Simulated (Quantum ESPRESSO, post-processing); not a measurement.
# 1T-PdTe2, 1 layer: vacuum convergence, part 2 of 2

Which setting serves for 1T-PdTe2, 1 layer? The runs below step through one kind of setting.

Quantum ESPRESSO 7.5; plane-wave DFT, PBE, SG15 norm-conserving pseudopotentials.

So far. Step 3 (Electrostatic potential): Inside the slab this potential holds the local part of the pseudopotentials, which can be repulsive at the nuclei; only its value in the vacuum has a meaning of its own. Step 5 (Potential by pp.x): Counted from each run's own zero (the valence top), the vacuum level differs from the first run's by -0 meV.

### Step 6. Ground state: 14 Å of vacuum

Contents of c4.in:

```
&control
  prefix = 'c4'
  outdir = './out'
  pseudo_dir = './pseudo'
  calculation = 'scf'
  tprnfor = .true.
/
&system
  ibrav = 0
  nat = 3
  ntyp = 2
  ecutwfc = 60
  ecutrho = 240
  occupations = 'smearing'
  smearing = 'fd'
  degauss = 0.004
/
&electrons
  conv_thr = 1e-07
  mixing_beta = 0.4
  electron_maxstep = 120
  mixing_mode = 'local-TF'
/
ATOMIC_SPECIES
  Te  127.6000  Te_ONCV_PBE-1.2.upf
  Pd  106.4200  Pd_ONCV_PBE-1.2.upf
CELL_PARAMETERS angstrom
  4.03000000000000 0.00000000000000 0.00000000000000
  -2.01500000000000 3.49008237725129 0.00000000000000
  0.00000000000000 0.00000000000000 16.54099796667897
ATOMIC_POSITIONS crystal
  Te  0.666666666667 0.333333333333 0.423190911099
  Pd  0.000000000000 0.000000000000 0.500000000000
  Te  0.333333333333 0.666666666667 0.576809088901
K_POINTS automatic
  6 6 1 0 0 0
```

On the command line:

```sh
> OMP_NUM_THREADS=1 mpirun -n 4 pw.x -nk 2 -in c4.in > c4.out
```

What it wrote:

```text
[banner, memory and clock lines left out]
Program PWSCF v.7.5 starts
[...]
Message from routine setup:
[...]
number of electrons       =        50.00
     number of Kohn-Sham states=           30
     kinetic-energy cutoff     =      60.0000  Ry
     charge density cutoff     =     240.0000  Ry
[...]
number of k points=     7  Fermi-Dirac smearing, width (Ry)=  0.0040
[...]
Dense  grid:    98729 G-vectors     FFT dimensions: (  40,  40, 160)
[...]
negative rho (up, down):  3.545E-04 0.000E+00
     Starting wfcs are random
[...]
estimated scf accuracy    <       0.33492231 Ry
[...]
estimated scf accuracy    <       0.11031290 Ry
[...]
estimated scf accuracy    <       0.00957315 Ry
[...]
estimated scf accuracy    <       0.02179463 Ry
[...]
estimated scf accuracy    <       0.00046957 Ry
[...]
estimated scf accuracy    <       0.00013463 Ry
[...]
estimated scf accuracy    <       0.00006966 Ry
[...]
estimated scf accuracy    <       0.00001243 Ry
[...]
estimated scf accuracy    <       0.00000392 Ry
[...]
estimated scf accuracy    <       0.00000208 Ry
[...]
the Fermi energy is     1.3496 ev
!    total energy              =    -602.99151552 Ry
     estimated scf accuracy    <       0.00000007 Ry
     smearing contrib. (-TS)   =      -0.00005730 Ry
     internal energy E=F+TS    =    -602.99145822 Ry
[...]
one-electron contribution =   -2161.49245517 Ry
     hartree contribution      =    1074.32770959 Ry
     xc contribution           =     -61.91120541 Ry
     ewald contribution        =     546.08449278 Ry
     convergence has been achieved in  11 iterations
[...]
Total force =     0.055350     Total SCF correction =     0.001776
[...]
```

Elapsed: 21 s, on 4 MPI ranks of Arm Neoverse V1, shared host; peak memory 0.38 GiB; 83 s of CPU time.

Numbers from this step:

* free energy: -8204.1175 eV
* energy at zero smearing: -8204.1171 eV
* Fermi energy: 1.350 eV
* valence top, on the run's zero: 1.012 eV
* conduction bottom, on the run's zero: 1.672 eV
* gap by band count: 0.6592 eV

The program's own clock; routines nest. Time by routine:

| routine | wall time (s) | calls |
| --- | --- | --- |
| PWSCF | 20.42 | 1 |
| electrons | 19.7 | 1 |
| c_bands | 14.79 | 12 |
| cegterg | 14.25 | 48 |
| h_psi | 11.84 | 237 |
| fftw | 11.36 | 10096 |
| vloc_psi | 10.56 | 237 |
| mix_rho | 2.44 | 12 |
| sum_band | 1.93 | 12 |
| ffts | 1.45 | 908 |
| calbec | 0.68 | 253 |
| h_psi:calbec | 0.62 | 237 |
| add_vuspsi | 0.61 | 237 |
| init_run | 0.57 | 1 |

### Step 7. Potential by pp.x

Contents of c4.pot.in:

```
&inputpp
  prefix = 'c4'
  outdir = './out'
  filplot = 'c4.pot.dat'
  plot_num = 11
/
```

On the command line:

```sh
> OMP_NUM_THREADS=1 mpirun -n 4 pp.x -in c4.pot.in > c4.pot.out
```

It took 0.76 s on 4 MPI ranks; peak memory 0.12 GiB.

Counted from each run's own zero (the valence top), the vacuum level differs from the first run's by +0 meV.

### Step 8. Ground state: 12 Å of vacuum

c6.in is the input of step 6 with these lines changed:

```diff
@@ -1,3 +1,3 @@
 &control
-  prefix = 'c4'
+  prefix = 'c6'
   outdir = './out'
@@ -29,7 +29,7 @@
   -2.01500000000000 3.49008237725129 0.00000000000000
-  0.00000000000000 0.00000000000000 16.54099796667897
+  0.00000000000000 0.00000000000000 14.54099796667897
 ATOMIC_POSITIONS crystal
-  Te  0.666666666667 0.333333333333 0.423190911099
+  Te  0.666666666667 0.333333333333 0.412626424524
   Pd  0.000000000000 0.000000000000 0.500000000000
-  Te  0.333333333333 0.666666666667 0.576809088901
+  Te  0.333333333333 0.666666666667 0.587373575476
 K_POINTS automatic
```

On the command line:

```sh
> OMP_NUM_THREADS=1 mpirun -n 4 pw.x -nk 2 -in c6.in > c6.out
```

What it wrote:

```text
[banner, memory and clock lines left out]
Program PWSCF v.7.5 starts
[...]
Message from routine setup:
[...]
number of electrons       =        50.00
     number of Kohn-Sham states=           30
     kinetic-energy cutoff     =      60.0000  Ry
     charge density cutoff     =     240.0000  Ry
[...]
number of k points=     7  Fermi-Dirac smearing, width (Ry)=  0.0040
[...]
Dense  grid:    86685 G-vectors     FFT dimensions: (  40,  40, 135)
[...]
negative rho (up, down):  3.287E-04 0.000E+00
     Starting wfcs are random
[...]
estimated scf accuracy    <       0.33641767 Ry
[...]
estimated scf accuracy    <       0.11802496 Ry
[...]
estimated scf accuracy    <       0.00956240 Ry
[...]
estimated scf accuracy    <       0.02165436 Ry
[...]
estimated scf accuracy    <       0.00040241 Ry
[...]
estimated scf accuracy    <       0.00014265 Ry
[...]
estimated scf accuracy    <       0.00006399 Ry
[...]
estimated scf accuracy    <       0.00000693 Ry
[...]
estimated scf accuracy    <       0.00000399 Ry
[...]
estimated scf accuracy    <       0.00000072 Ry
[...]
the Fermi energy is     2.1476 ev
!    total energy              =    -602.99150951 Ry
     estimated scf accuracy    <       0.00000005 Ry
     smearing contrib. (-TS)   =      -0.00005739 Ry
     internal energy E=F+TS    =    -602.99145212 Ry
[...]
one-electron contribution =   -1790.74022970 Ry
     hartree contribution      =     890.41888450 Ry
     xc contribution           =     -61.91129778 Ry
     ewald contribution        =     359.24119085 Ry
     convergence has been achieved in  11 iterations
[...]
Total force =     0.055353     Total SCF correction =     0.001088
[...]
```

The job ended after 18 s (4 MPI ranks; peak memory 0.35 GiB).

Numbers from this step:

| Item | Value |
| --- | --- |
| free energy | -8204.1174 eV |
| energy at zero smearing | -8204.1170 eV |
| Fermi energy | 2.148 eV |
| valence top, on the run's zero | 1.811 eV |
| conduction bottom, on the run's zero | 2.470 eV |
| gap by band count | 0.6590 eV |

The program's own clock; routines nest. Time by routine:

| routine | wall time (s) | calls |
| --- | --- | --- |
| PWSCF | 17.75 | 1 |
| electrons | 17.11 | 1 |
| c_bands | 12.84 | 12 |
| cegterg | 12.31 | 48 |
| h_psi | 10.21 | 227 |
| fftw | 9.8 | 10036 |
| vloc_psi | 9.09 | 227 |
| mix_rho | 2.12 | 12 |
| sum_band | 1.69 | 12 |
| ffts | 1.26 | 882 |
| calbec | 0.6 | 243 |
| h_psi:calbec | 0.54 | 227 |
| add_vuspsi | 0.53 | 227 |
| init_run | 0.51 | 1 |

### Step 9. Electrostatic potential

Contents of c6.pot.in:

```
&inputpp
  prefix = 'c6'
  outdir = './out'
  filplot = 'c6.pot.dat'
  plot_num = 11
/
```

On the command line:

```sh
> OMP_NUM_THREADS=1 mpirun -n 4 pp.x -in c6.pot.in > c6.pot.out
```

Elapsed: 0.76 s, on 4 MPI ranks; peak memory 0.12 GiB.

Numbers from this step:

* potential in the middle of the vacuum, over the valence top: 4.785 eV

Counted from each run's own zero (the valence top), the vacuum level differs from the first run's by -1 meV.

### Step 10. SCF with pw.x: 10 Å of vacuum

c8.in is the input of step 8 with these lines changed:

```diff
@@ -1,3 +1,3 @@
 &control
-  prefix = 'c6'
+  prefix = 'c8'
   outdir = './out'
@@ -29,7 +29,7 @@
   -2.01500000000000 3.49008237725129 0.00000000000000
-  0.00000000000000 0.00000000000000 14.54099796667897
+  0.00000000000000 0.00000000000000 12.54099796667897
 ATOMIC_POSITIONS crystal
-  Te  0.666666666667 0.333333333333 0.412626424524
+  Te  0.666666666667 0.333333333333 0.398692353933
   Pd  0.000000000000 0.000000000000 0.500000000000
-  Te  0.333333333333 0.666666666667 0.587373575476
+  Te  0.333333333333 0.666666666667 0.601307646067
 K_POINTS automatic
```

On the command line:

```sh
> OMP_NUM_THREADS=1 mpirun -n 4 pw.x -nk 2 -in c8.in > c8.out
```

What it wrote:

```text
[banner, memory and clock lines left out]
Program PWSCF v.7.5 starts
[...]
Message from routine setup:
[...]
number of electrons       =        50.00
     number of Kohn-Sham states=           30
     kinetic-energy cutoff     =      60.0000  Ry
     charge density cutoff     =     240.0000  Ry
[...]
number of k points=     7  Fermi-Dirac smearing, width (Ry)=  0.0040
[...]
Dense  grid:    74799 G-vectors     FFT dimensions: (  40,  40, 120)
[...]
negative rho (up, down):  3.036E-04 0.000E+00
     Starting wfcs are random
[...]
estimated scf accuracy    <       0.33605265 Ry
[...]
estimated scf accuracy    <       0.11371486 Ry
[...]
estimated scf accuracy    <       0.00960956 Ry
[...]
estimated scf accuracy    <       0.02170342 Ry
[...]
estimated scf accuracy    <       0.00042632 Ry
[...]
estimated scf accuracy    <       0.00011813 Ry
[...]
estimated scf accuracy    <       0.00005072 Ry
[...]
estimated scf accuracy    <       0.00000354 Ry
[...]
estimated scf accuracy    <       0.00000267 Ry
[...]
estimated scf accuracy    <       0.00000048 Ry
[...]
the Fermi energy is     3.2020 ev
!    total energy              =    -602.99150236 Ry
     estimated scf accuracy    <       0.00000004 Ry
     smearing contrib. (-TS)   =      -0.00005795 Ry
     internal energy E=F+TS    =    -602.99144442 Ry
[...]
one-electron contribution =   -1427.40559336 Ry
     hartree contribution      =     710.68938139 Ry
     xc contribution           =     -61.91159538 Ry
     ewald contribution        =     175.63636293 Ry
     convergence has been achieved in  11 iterations
[...]
Total force =     0.055455     Total SCF correction =     0.000345
[...]
```

Run time: 16 s. Hardware: 4 MPI ranks; peak memory 0.32 GiB; 63 s of CPU time.

Read from the output:

```
free energy                          : -8204.1173 eV
energy at zero smearing              : -8204.1169 eV
Fermi energy                         : 3.202 eV
valence top, on the run's zero       : 2.866 eV
conduction bottom, on the run's zero : 3.523 eV
gap by band count                    : 0.6574 eV
```

The program's own clock; routines nest. Time by routine:

| routine | wall time (s) | calls |
| --- | --- | --- |
| PWSCF | 15.23 | 1 |
| electrons | 14.67 | 1 |
| c_bands | 11.04 | 12 |
| cegterg | 10.54 | 48 |
| h_psi | 8.73 | 216 |
| fftw | 8.35 | 9984 |
| vloc_psi | 7.77 | 216 |
| mix_rho | 1.76 | 12 |
| sum_band | 1.44 | 12 |
| ffts | 1.02 | 870 |
| calbec | 0.51 | 232 |
| h_psi:calbec | 0.46 | 216 |
| init_run | 0.45 | 1 |
| add_vuspsi | 0.45 | 216 |

### Step 11. Potential by pp.x

Contents of c8.pot.in:

```
&inputpp
  prefix = 'c8'
  outdir = './out'
  filplot = 'c8.pot.dat'
  plot_num = 11
/
```

On the command line:

```sh
> OMP_NUM_THREADS=1 mpirun -n 4 pp.x -in c8.pot.in > c8.pot.out
```

It took 0.73 s on 4 MPI ranks; peak memory 0.12 GiB.

Numbers from this step:

| Quantity | Value |
| --- | --- |
| potential in the middle of the vacuum, over the valence top | 4.778 eV |

Counted from each run's own zero (the valence top), the vacuum level differs from the first run's by -9 meV.

### Step 12. SCF with pw.x: 8 Å of vacuum

c10.in is the input of step 10 with these lines changed:

```diff
@@ -1,3 +1,3 @@
 &control
-  prefix = 'c8'
+  prefix = 'c10'
   outdir = './out'
@@ -29,7 +29,7 @@
   -2.01500000000000 3.49008237725129 0.00000000000000
-  0.00000000000000 0.00000000000000 12.54099796667897
+  0.00000000000000 0.00000000000000 10.54099796667897
 ATOMIC_POSITIONS crystal
-  Te  0.666666666667 0.333333333333 0.398692353933
+  Te  0.666666666667 0.333333333333 0.379470711658
   Pd  0.000000000000 0.000000000000 0.500000000000
-  Te  0.333333333333 0.666666666667 0.601307646067
+  Te  0.333333333333 0.666666666667 0.620529288342
 K_POINTS automatic
```

On the command line:

```sh
> OMP_NUM_THREADS=1 mpirun -n 4 pw.x -nk 2 -in c10.in > c10.out
```

What it wrote:

```text
[banner, memory and clock lines left out]
Program PWSCF v.7.5 starts
[...]
Message from routine setup:
[...]
number of electrons       =        50.00
     number of Kohn-Sham states=           30
     kinetic-energy cutoff     =      60.0000  Ry
     charge density cutoff     =     240.0000  Ry
[...]
number of k points=     7  Fermi-Dirac smearing, width (Ry)=  0.0040
[...]
Dense  grid:    62853 G-vectors     FFT dimensions: (  40,  40, 100)
[...]
negative rho (up, down):  2.639E-04 0.000E+00
     Starting wfcs are random
[...]
estimated scf accuracy    <       0.33641564 Ry
[...]
estimated scf accuracy    <       0.11993928 Ry
[...]
estimated scf accuracy    <       0.00950617 Ry
[...]
estimated scf accuracy    <       0.02194478 Ry
[...]
estimated scf accuracy    <       0.00044516 Ry
[...]
estimated scf accuracy    <       0.00008143 Ry
[...]
estimated scf accuracy    <       0.00003736 Ry
[...]
estimated scf accuracy    <       0.00000198 Ry
[...]
estimated scf accuracy    <       0.00000103 Ry
[...]
estimated scf accuracy    <       0.00000041 Ry
[...]
the Fermi energy is     4.6625 ev
!    total energy              =    -602.99130144 Ry
     estimated scf accuracy    <       0.00000003 Ry
     smearing contrib. (-TS)   =      -0.00006313 Ry
     internal energy E=F+TS    =    -602.99123831 Ry
[...]
one-electron contribution =   -1075.71488005 Ry
     hartree contribution      =     537.52268622 Ry
     xc contribution           =     -61.91229436 Ry
     ewald contribution        =      -2.88675012 Ry
     convergence has been achieved in  11 iterations
[...]
Total force =     0.055580     Total SCF correction =     0.000242
[...]
```

Run time: 13 s. Hardware: 4 MPI ranks; peak memory 0.3 GiB; 51 s of CPU time.

Read from the output:

* free energy: -8204.1146 eV
* energy at zero smearing: -8204.1142 eV
* Fermi energy: 4.662 eV
* valence top, on the run's zero: 4.335 eV
* conduction bottom, on the run's zero: 4.978 eV
* gap by band count: 0.6432 eV

The program's own clock; routines nest. Time by routine:

| routine | wall time (s) | calls |
| --- | --- | --- |
| PWSCF | 12.33 | 1 |
| electrons | 11.84 | 1 |
| c_bands | 9.1 | 12 |
| cegterg | 8.63 | 48 |
| h_psi | 7.12 | 203 |
| fftw | 6.83 | 9874 |
| vloc_psi | 6.33 | 203 |
| mix_rho | 1.2 | 12 |
| sum_band | 1.18 | 12 |
| ffts | 0.69 | 710 |
| calbec | 0.43 | 219 |
| init_run | 0.39 | 1 |
| h_psi:calbec | 0.38 | 203 |
| add_vuspsi | 0.37 | 203 |

### Step 13. Potential by pp.x

Contents of c10.pot.in:

```
&inputpp
  prefix = 'c10'
  outdir = './out'
  filplot = 'c10.pot.dat'
  plot_num = 11
/
```

On the command line:

```sh
> OMP_NUM_THREADS=1 mpirun -n 4 pp.x -in c10.pot.in > c10.pot.out
```

The job ended after 0.72 s (4 MPI ranks; peak memory 0.12 GiB).

Numbers from this step:

- potential in the middle of the vacuum, over the valence top: 4.746 eV

Counted from each run's own zero (the valence top), the vacuum level differs from the first run's by -40 meV.

### Step 14. The series side by side

All levels:

| level | vacuum level over the valence top (eV) | its change from the first (meV) | energy from the first (meV an atom) | SCF iterations | wall time (s) | peak memory (GiB) | CPU time (s) |
| --- | --- | --- | --- | --- | --- | --- | --- |
| 24 Å of vacuum | 4.786 | 0 | 0 | 14 | 43.53 | 0.53 | 173.3 |
| 18 Å of vacuum | 4.786 | -0.1615 | 0.04079 | 12 | 28.02 | 0.44 | 111.7 |
| 14 Å of vacuum | 4.786 | 0.1301 | 0.1808 | 11 | 20.96 | 0.38 | 83.48 |
| 12 Å of vacuum | 4.785 | -1.229 | 0.2083 | 11 | 18.29 | 0.35 | 72.78 |
| 10 Å of vacuum | 4.778 | -8.584 | 0.242 | 11 | 15.77 | 0.32 | 62.72 |
| 8 Å of vacuum | 4.746 | -40.39 | 1.165 | 11 | 12.88 | 0.3 | 51.16 |

### Step 15. Summary of results

| Item | Value |
| --- | --- |
| vacuum level over the valence top, 24 Å of vacuum | 4.786 eV |
| cheapest step of the main series that, with all steps before it, keeps the vacuum level within 20 meV of the first | 10 Å of vacuum: -9 meV, 63 s of CPU time against 2.9 min |
| setting with the largest shift of the level | 8 Å of vacuum: -40 meV |

**Reading.** The cheapest step of the main series that, with all steps before it, keeps the vacuum level within 20 meV of the first is 10 Å of vacuum: -9 meV, 63 s of CPU time against 2.9 min. Over the series the energy moves by up to 1.16 meV an atom and the vacuum level by up to 40 meV. The level is read in the middle of the vacuum, where a short gap still holds the tails of both faces. The times come from a shared host and are rough. Peak memory is sampled during the run and can miss the peak. The geometry is as built, not relaxed.

[Logs are printed without paths, hosts, clocks, repeated set-up lines and the standing remarks that a program may print on its own settings, such as how far it seeks lower states.]

[Hosts, paths, dates, database ids (printed as entryN), source tags and the programs' standing remarks are cut or masked in the printed files.]

[Maps of the electrostatic potential energy from the unnamed code leave out the sawtooth potential of an applied field or a dipole correction, so their vacuum need not be flat; planar profiles and work functions include it.]
